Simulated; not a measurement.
## Grüneisen parameters and expansion of TePb (Fm-3m)

Which modes of TePb drive its thermal expansion?

Calculated with an electronic-structure code; DFT LDA, scalar-relativistic, plane waves, PAW.

## Step 1: Starting point

The structure is cubic, space group Fm-3m (No. 225). Conventional cell: a = 6.462 Å, b = 6.462 Å, c = 6.462 Å, α = 90.00°, β = 90.00°, γ = 90.00°. Nearest to Te lie 6 Pb at 3.23 Å. Nearest to Pb lie 6 Te at 3.23 Å. Farther neighbours and most contacts between anions are not listed.

## Step 2: A first coarse run

A cheap single point shows whether the cell is a metal or an insulator and how far it is from rest; that sets the k-mesh and the occupations of what follows.

input.yaml

```yaml
crystal:
  lattice:
    - [0.0, 3.231, 3.231]
    - [3.231, 0.0, 3.231]
    - [3.231, 3.231, 0.0]
  atoms:
    - { symbol: Te, position: [0.5, 0.5, 0.5] }
    - { symbol: Pb, position: [0.0, 0.0, 0.0] }
kpoints:
  mp_grid: { grid: [6, 6, 6] }
hamiltonian:
  xc: lda
scf:
  occupations: { method: gaussian, width: 0.1 }
  lower_state_search: "off"
output:
  forces: true
  stress: true
  eigenvalues: true
```

Started as:

```
dft run input.yaml --threads 4 --pin off --max-ram 16384MiB --backend cpu --events-out ev --progress --plain --runs-dir out
```

Numbers of over 12 decimals in the logs are rounded to 6 here.

What it wrote:

```text
Engine: dft, aarch64-unknown-linux-gnu
Pseudopotentials: kind: paw
Pseudopotential: Te, paw, valence charge 16, recommended cutoff 420 eV (normal), Te.paw
Pseudopotential: Pb, paw, valence charge 14, recommended cutoff 420 eV (normal), Pb.paw
Functional definition: SPW92
  exchange = slater_x
  correlation = pw_c
Crystal: 2 atoms, lattice volume = 67.459 Å³
Basis set: ecut = 420 eV, 1363 PW (Γ)
Bands: 19, of which v1, the nominal top of the filled ones, is band 15 counted from 1 (14 counted from 0)
Symmetry: 48 space group operations
Space group: Fm-3m (ITA 225), of the structure as read, at distance tolerance 4.1e-5 Å
k-points: 16 of 216
Non-local potential: Te, projectors of the file, l = 0: 2, l = 1: 2, l = 2: 2, l = 3: 2
Non-local potential: Pb, projectors of the file, l = 0: 2, l = 1: 2, l = 2: 2, l = 3: 2
PAW form: soft (Blöchl's): semilocal exchange-correlation on the pseudo side does not see the compensation charge
PAW frozen core: Te, regenerated for the run's functional, and the local potential with it (the file was generated under x = pbe(κ = 0.804, μ = 0.219515), c = pbe(β = 0.066725))
PAW frozen core: Pb, regenerated for the run's functional, and the local potential with it (the file was generated under x = pbe(κ = 0.804, μ = 0.219515), c = pbe(β = 0.066725))
PAW one-centre angular grid: Te, 590 points (default); XC on 64 Gauss nodes
PAW one-centre angular grid: Pb, 590 points (default); XC on 64 Gauss nodes
Initial density: superposition of atomic densities (neutral atoms: chi_scale 0, normalization atom), corrected by the library's trained network
Initial wavefunctions: pseudopotential atomic-orbital guess
Functional: x = slater, c = lda
SCF iter   1: F=—  HF=-18430.260848 eV  |F-HF|=—  |Δ(HF+E_count)|=         —  Δρ=4.29e-3  dr2=7.12e-3  ethr=1.77e-3  ⟨swp⟩=6.4  Hψ=1555  notcnv=0
preconditioner: auto → none  [insulator: Δε(μ)=0.638 eV  Ē_g=14.622 eV  σ=0.100 eV  W_gap=1.00  n_scr=14 (ndim 8)  ℏωp=20.2 eV  f_vac=0.014  D(μ)=0.00/eV (n_scr^D=0)  ε∞_Penn≈2.9]
SCF iter   2: F=—  HF=-18430.256445 eV  |F-HF|=—  |Δ(HF+E_count)|=   4.40e-3  Δρ=1.80e-3  dr2=1.05e-3  ethr=2.37e-5  ⟨swp⟩=2.4  Hψ=653  notcnv=0
SCF iter   3: F=—  HF=-18430.256298 eV  |F-HF|=—  |Δ(HF+E_count)|=   1.47e-4  Δρ=4.61e-4  dr2=2.89e-4  ethr=3.51e-6  ⟨swp⟩=2.0  Hψ=459  notcnv=0
SCF iter   4: F=—  HF=-18430.256212 eV  |F-HF|=—  |Δ(HF+E_count)|=   8.60e-5  Δρ=1.47e-4  dr2=9.35e-6  ethr=9.63e-7  ⟨swp⟩=2.6  Hψ=438  notcnv=0
SCF iter   5: F=—  HF=-18430.256212 eV  |F-HF|=—  |Δ(HF+E_count)|=   8.07e-8  Δρ=2.70e-5  dr2=5.26e-7  ethr=3.12e-8  ⟨swp⟩=2.2  Hψ=538  notcnv=0
SCF iter   6: F=-18430.256212 eV  HF=-18430.256212 eV  |F-HF|=2.87e-9  |Δ(HF+E_count)|=   2.63e-7  Δρ=5.65e-6  dr2=1.40e-8  ethr=3.33e-10  ⟨swp⟩=6.8  Hψ=1568  notcnv=0
SCF 1 converged in 6 iterations: F = -18430.256212 eV  dr2 = 1.40e-8
  greatest PAW one-centre occupation: 0.999 electrons in one spin orbital (limit 2), on the Te atom at site 0 (counted from 0), in its partial waves of l = 2
SCF converged after 6 iterations
Free energy (F): -18430.256212 eV
Harris-Foulkes:  -18430.256212 eV  (|F-HF|=2.87e-9)
Internal energy: -18430.256212 eV  (E = F + TS)
E sigma→0 (E₀):  -18430.256212 eV
Entropy (-TS):   -0.000000 eV (-0.000 meV/atom)
Fermi energy:    8.665903 eV
--- Per-component energies (eV) ---
  E_band       = -325.088997
  E_kinetic    = 469.893347
  E_local      = -2396.483392  (includes V_loc(G=0)·N_el)
  E_nonlocal   = 49.370918
  E_hartree    = 1253.895264
  E_xc         = -343.347817
  E_vxc        = -238.748462  (∫ρ·V_xc dr)
  E_paw        = -14611.266154  (= ΣΔE_a)
  E_vpaw       = -716.911447  (= ΣTr[D̂ρ^β])
  E_aug_tail   = -0.000162  (compensation charges beyond the density's cutoff)
  E_ewald      = -2852.919164
  E_core_change = 0.600948  (= ΣΔE_core)
  E_smearing   = -0.000000  (= −TS)
  E_closure    = -0.000000  (closes the sum)
  Σ components = -18430.256212   (vs F -18430.256212, Δ=0.00e0)
--- Forces (eV/Å), atoms counted from 1 ---
  atom   1  Te     0.00000000    -0.00000000     0.00000000
  atom   2  Pb    -0.00000000     0.00000000     0.00000000
  max |Σ_I F_I| component: 3.48e-29 eV/Å
--- Stress (GPa, compression-positive) ---
       -1.704086       0.000000       0.000000
        0.000000      -1.704086       0.000000
       -0.000000       0.000000      -1.704086
  P = ⅓ Tr σ = -1.7041 GPa (-17.041 kbar)
--- Band table (eV; the first three rows and the last of 16) ---
  k-point 0: bands = [... 11 lower, 2.6170, 7.0241, 7.0241, 7.0241, 12.3500, 12.3500, 12.3500, 14.2035]
  k-point 1: bands = [... 11 lower, 1.9134, 7.0979, 7.0979, 7.3922, 11.1759, 11.4400, 11.4400, 14.0058]
  k-point 2: bands = [... 11 lower, 0.5461, 7.3190, 7.3190, 7.9499, 9.7353, 10.1597, 10.1597, 14.9261]
  k-point 15: bands = [... 11 lower, 0.4422, 4.1931, 5.0167, 7.1012, 11.0900, 12.6732, 14.2728, 14.3140]
```

It took 1.1 s on 4 threads of Arm Neoverse V1, shared host; peak memory 0.32 GiB.

Numbers from this step:

```
pressure          : -1.704 GPa
volume per atom   : 33.73 Å³/atom
gap on the k-mesh : 0.6505 eV
```

The start is under -1.7 GPa at this level and looks like an insulator or semiconductor on this mesh.

## Step 3: Relaxation

Phonons are second derivatives about a minimum, so cell and atoms are relaxed first, inside the symmetry of the start.

input.yaml, the sections that differ from step 2:

```yaml
kpoints:
  mp_grid: { grid: [8, 8, 8] }
scf:
  occupations: { method: gaussian, width: 0.02 }
  lower_state_search: "off"
relax:
  adjacent_minimum: "off"
  f_tol: 0.005
  max_steps: 80
  cell: { stress_tol: 0.05 }
# crystal, hamiltonian, output: as in step 2
```

What it wrote:

```text
[...]
Crystal: 2 atoms, lattice volume = 67.459 Å³
Basis set: ecut = 420 eV, 1363 PW (Γ)
Bands: 19, of which v1, the nominal top of the filled ones, is band 15 counted from 1 (14 counted from 0)
Symmetry: 48 space group operations
[...]
k-points: 29 of 512
[...]
SCF iter   1: F=—  HF=-18430.259918 eV  |F-HF|=—  |Δ(HF+E_count)|=         —  Δρ=4.28e-3  dr2=7.18e-3  ethr=1.77e-3  ⟨swp⟩=6.8  Hψ=2900  notcnv=0
[...]
SCF iter   6: F=-18430.255074 eV  HF=-18430.255074 eV  |F-HF|=1.48e-9  |Δ(HF+E_count)|=   4.34e-7  Δρ=5.73e-6  dr2=1.61e-8  ethr=3.33e-10  ⟨swp⟩=7.1  Hψ=2900  notcnv=0
SCF 1 converged in 6 iterations: F = -18430.255074 eV  dr2 = 1.61e-8
[...]
relax step   1: F+E_penalty+E_count = -18430.25507392 eV  Δ(F+E_penalty+E_count) = +0.000e0 eV  max|allowed force component| = 2.360e-29 eV/Å  Δτ_max = 0.0000 Å  P = -1.708 GPa  Ω = 67.459 Å³  (6 SCF iters, dr2 threshold 1.00e-7 eV, accepted)
Crystal: 2 atoms, lattice volume = 64.072 Å³
Basis set: ecut = 420 eV, 1243 PW (Γ)
[...]
iter 1 solved again at ethr=2.36e-6 eV; its pass at ethr=3.10e-3 eV (dr2=7.09e-4 eV) is discarded
[...]
SCF iter   6: F=-18430.267776 eV  HF=-18430.267776 eV  |F-HF|=7.28e-12  |Δ(HF+E_count)|=  5.71e-10  Δρ=1.89e-7  dr2=1.66e-11  ethr=7.48e-12  ⟨swp⟩=1.9  Hψ=1711  notcnv=0
SCF 2 converged in 6 iterations: F = -18430.267776 eV  dr2 = 1.66e-11
relax step   2: F+E_penalty+E_count = -18430.26777615 eV  Δ(F+E_penalty+E_count) = -1.270e-2 eV  max|allowed force component| = 3.616e-29 eV/Å  Δτ_max = 0.0000 Å  P = +0.677 GPa  Ω = 64.072 Å³  energy of the carried Pulay correction = +5.766e-4 eV  (6 SCF iters, dr2 threshold 2.00e-7 eV, accepted)
Crystal: 2 atoms, lattice volume = 64.998 Å³
[...]
SCF iter   3: F=-18430.269409 eV  HF=-18430.269409 eV  |F-HF|=2.29e-8  |Δ(HF+E_count)|=   9.21e-7  Δρ=1.46e-5  dr2=7.79e-8  ethr=6.67e-10  ⟨swp⟩=4.8  Hψ=2765  notcnv=0
SCF 3 converged in 3 iterations: F = -18430.269409 eV  dr2 = 7.79e-8
relax step   3: F+E_penalty+E_count = -18430.26940921 eV  Δ(F+E_penalty+E_count) = -1.633e-3 eV  max|allowed force component| = 3.787e-29 eV/Å  Δτ_max = 0.0000 Å  P = -0.045 GPa  Ω = 64.998 Å³  energy of the carried Pulay correction = +4.140e-4 eV  (3 SCF iters, dr2 threshold 2.00e-7 eV, accepted)
[...]
SCF iter   6: F=-18430.269012 eV  HF=-18430.269012 eV  |F-HF|=0.00e0  |Δ(HF+E_count)|=    0.00e0  Δρ=9.31e-9  dr2=2.89e-14  ethr=1.00e-12  ⟨swp⟩=5.0  Hψ=2450  notcnv=0
SCF 4 converged in 6 iterations: F = -18430.269012 eV  dr2 = 2.89e-14
relax step   4: F+E_penalty+E_count = -18430.26901199 eV  Δ(F+E_penalty+E_count) = +3.972e-4 eV  max|allowed force component| = 7.941e-29 eV/Å  Δτ_max = 0.0000 Å  P = -0.048 GPa  Ω = 64.998 Å³  stress off target by 4.83e-2 GPa  SCF on the basis re-selected at this cell (its energy is not comparable with the rows above)  (6 SCF iters)
basis re-selected at this cell: Δ(F+E_penalty+E_count) = +3.972e-4 eV, ΔP = -0.003 GPa vs the last step (what re-selecting the basis moved, of the pressure what is left beyond the Pulay correction that the steps carried, after the strain that the cell walked since its last selection, with what the two solves' SCF thresholds leave and, on support functions, any second-order correction that the steps lacked; it is no m [...]
SCF converged after 6 iterations
Free energy (F): -18430.269012 eV
[...]
Internal energy: -18430.269012 eV  (E = F + TS)
E sigma→0 (E₀):  -18430.269012 eV
Fermi energy:    9.240290 eV
[...]
--- Stress (GPa, compression-positive) ---
       -0.048273       0.000000      -0.000000
        0.000000      -0.048273      -0.000000
       -0.000000       0.000000      -0.048273
  P = ⅓ Tr σ = -0.0483 GPa (-0.483 kbar)
--- Band table (eV; the first three rows and the last of 29) ---
  k-point 0: bands = [... 11 lower, 3.3158, 7.4838, 7.4838, 7.4838, 12.9954, 12.9954, 12.9954, 14.7262]
  k-point 1: bands = [... 11 lower, 2.8382, 7.5269, 7.5269, 7.7565, 12.1946, 12.3838, 12.3838, 14.5104]
  k-point 2: bands = [... 11 lower, 1.7848, 7.6612, 7.6612, 8.2417, 10.9841, 11.3225, 11.3225, 14.8211]
  k-point 28: bands = [... 11 lower, 0.7504, 4.9109, 4.9109, 8.5622, 10.5154, 14.1512, 14.1512, 15.8469]
--- Relaxed structure (3 steps of the walk, 3 accepted, 1 SCFs on fresh bases) ---
  F+E_penalty+E_count = -18430.26901199 eV   max|allowed force component| = 7.941e-29 eV/Å   (the final SCF, on the basis selected at the relaxed cell)
  cell:  # Å, volume = 64.9980 Å³
    - [0, 3.191220, 3.191220]
    - [3.191220, 0, 3.191220]
    - [3.191220, 3.191220, 0]
  atoms:
    - { symbol: Te, position: [0.500000, 0.500000, 0.500000] }
    - { symbol: Pb, position: [0, 0, 0] }
```

Elapsed: 3 s, on 4 threads; peak memory 0.38 GiB; 10 s of CPU time.

The steps of the relaxation:

```tsv
step	energy less that of the first step (eV)	largest force component (eV/Å)	pressure (GPa)	volume (Å³)
1	0.0000	0.0000	-1.71	67.46
2	-0.0127	0.0000	0.68	64.07
3	-0.0143	0.0000	-0.05	65.00
4*	-0.0139	0.0000	-0.05	65.00
```

Relaxation steps marked * repeat the geometry before them on a plane-wave basis chosen anew for their cell, so energy and pressure can jump there.

Forces are held to the 48 operations that the run works with; a distortion that breaks them can't arise in this run.

```tsv
conventional cell, symmetrised	before	after	change
a (Å)	6.462	6.382	-1.2 %
b (Å)	6.462	6.382	-1.2 %
c (Å)	6.462	6.382	-1.2 %
volume (Å³/atom)	33.73	32.50	-3.6 %
```

Final coordinates:

```xyz
2
Lattice="0.0000 3.1912 3.1912 3.1912 0.0000 3.1912 3.1912 3.1912 0.0000" Properties=species:S:1:pos:R:3 pbc="T T T"
Te    3.1912    3.1912    3.1912
Pb    0.0000    0.0000    0.0000
```

This step gave:

| Item | Value |
| --- | --- |
| pressure | -0.04827 GPa |
| gap on the k-mesh | 0.5721 eV |
| volume per atom | 32.50 Å³/atom |

The relaxation ends with a pressure of -0.05 GPa.

## Step 4: A second relaxation

The relaxation is run once more from where the first one ended, as the script does after a large change of volume or of the gap, with mesh and occupations reviewed.

input.yaml, the sections that differ from step 3:

```yaml
crystal:
  lattice:
    - [0.0, 3.1912201823, 3.1912201823]
    - [3.1912201823, 0.0, 3.1912201823]
    - [3.1912201823, 3.1912201823, 0.0]
  atoms:
    - { symbol: Te, position: [0.5, 0.5, 0.5] }
    - { symbol: Pb, position: [0.0, 0.0, 0.0] }
kpoints:
  mp_grid: { grid: [10, 10, 10] }
# hamiltonian, scf, output, relax: as in step 3
```

What it wrote:

```text
[...]
Crystal: 2 atoms, lattice volume = 64.998 Å³
Basis set: ecut = 420 eV, 1243 PW (Γ)
Bands: 19, of which v1, the nominal top of the filled ones, is band 15 counted from 1 (14 counted from 0)
Symmetry: 48 space group operations
[...]
k-points: 47 of 1000
[...]
k-point 46: bands = [... 11 lower, 0.8385, 4.6749, 5.2043, 8.1324, 11.0814, 13.5924, 14.7176, 15.3545]
--- Relaxed structure (2 steps of the walk, 2 accepted, 1 SCFs on fresh bases) ---
[...]
cell:  # Å, volume = 64.8846 Å³
    - [0, 3.189363, 3.189363]
    - [3.189363, 0, 3.189363]
    - [3.189363, 3.189363, 0]
  atoms:
    - { symbol: Te, position: [0.5, 0.5, 0.5] }
    - { symbol: Pb, position: [0, 0, 0] }
[key lines of the parts left out:]
SCF converged after 8 iterations
Free energy (F): -18430.269311 eV
Fermi energy:    9.267858 eV
P = ⅓ Tr σ = 0.0259 GPa (0.259 kbar)
```

Wall time 3.2 s (4 threads); peak memory 0.4 GiB; 12 s of CPU time.

Little changed from the start: no atom moved by 0.005 Å and no cell edge by 0.1 %.

This step gave:

- pressure: 0.02586 GPa
- gap on the k-mesh: 0.5684 eV
- volume per atom: 32.44 Å³/atom

## Step 5: Relaxing to small residual forces and stress

The thresholds are tightened for a last relaxation ahead of the phonons, and where mesh or smearing change with them the cell follows.

input.yaml

```yaml
crystal:
  lattice:
    - [0.0, 3.189363257, 3.189363257]
    - [3.189363257, 0.0, 3.189363257]
    - [3.189363257, 3.189363257, 0.0]
  atoms:
    - { symbol: Te, position: [0.5, 0.5, 0.5] }
    - { symbol: Pb, position: [0.0, 0.0, 0.0] }
kpoints:
  mp_grid: { grid: [12, 12, 12] }
hamiltonian:
  xc: lda
scf:
  occupations: { method: fixed }
  lower_state_search: "off"
output:
  forces: true
  stress: true
  eigenvalues: true
relax:
  adjacent_minimum: "off"
  f_tol: 0.001
  max_steps: 60
  cell: { stress_tol: 0.01 }
```

What it wrote:

```text
[...]
Crystal: 2 atoms, lattice volume = 64.885 Å³
Basis set: ecut = 420 eV, 1243 PW (Γ)
Bands: 19, of which v1, the nominal top of the filled ones, is band 15 counted from 1 (14 counted from 0)
Symmetry: 48 space group operations
[...]
k-points: 72 of 1728
[...]
k-point 71: bands = [... 11 lower, 0.7669, 4.9224, 4.9224, 8.5807, 10.5352, 14.1715, 14.1715, 15.8714]
--- Relaxed structure (3 steps of the walk, 3 accepted, 1 SCFs on fresh bases) ---
[...]
cell:  # Å, volume = 64.9170 Å³
    - [0, 3.189893, 3.189893]
    - [3.189893, 0, 3.189893]
    - [3.189893, 3.189893, 0]
  atoms:
    - { symbol: Te, position: [0.500000, 0.500000, 0.500000] }
    - { symbol: Pb, position: [0, 0, 0] }
[key lines of the parts left out:]
SCF converged after 5 iterations
Free energy (F): -18430.269304 eV
Fermi energy:    8.975291 eV
P = ⅓ Tr σ = 0.0000 GPa (0.000 kbar)
```

It took 5.5 s on 4 threads; peak memory 0.41 GiB; 20 s of CPU time.

Little changed from the start: no atom moved by 0.005 Å and no cell edge by 0.1 %.

Numbers from this step:

- pressure: 4.35e-5 GPa
- gap on the k-mesh: 0.5695 eV
- volume per atom: 32.46 Å³/atom

The residual pressure is 4.4e-5 GPa, small enough for phonons.

[end of part 1 of 4]

[Logs are printed without paths, hosts, clocks, repeated set-up lines and the standing remarks that a program may print on its own settings, such as how far it seeks lower states.]

[Hosts, paths, dates, database ids (printed as entryN), source tags and the programs' standing remarks are cut or masked in the printed files.]

[A step with changed settings may run another functional than the one named; its input shows which.]

[Of the runs on displaced cells, only some may be shown.]
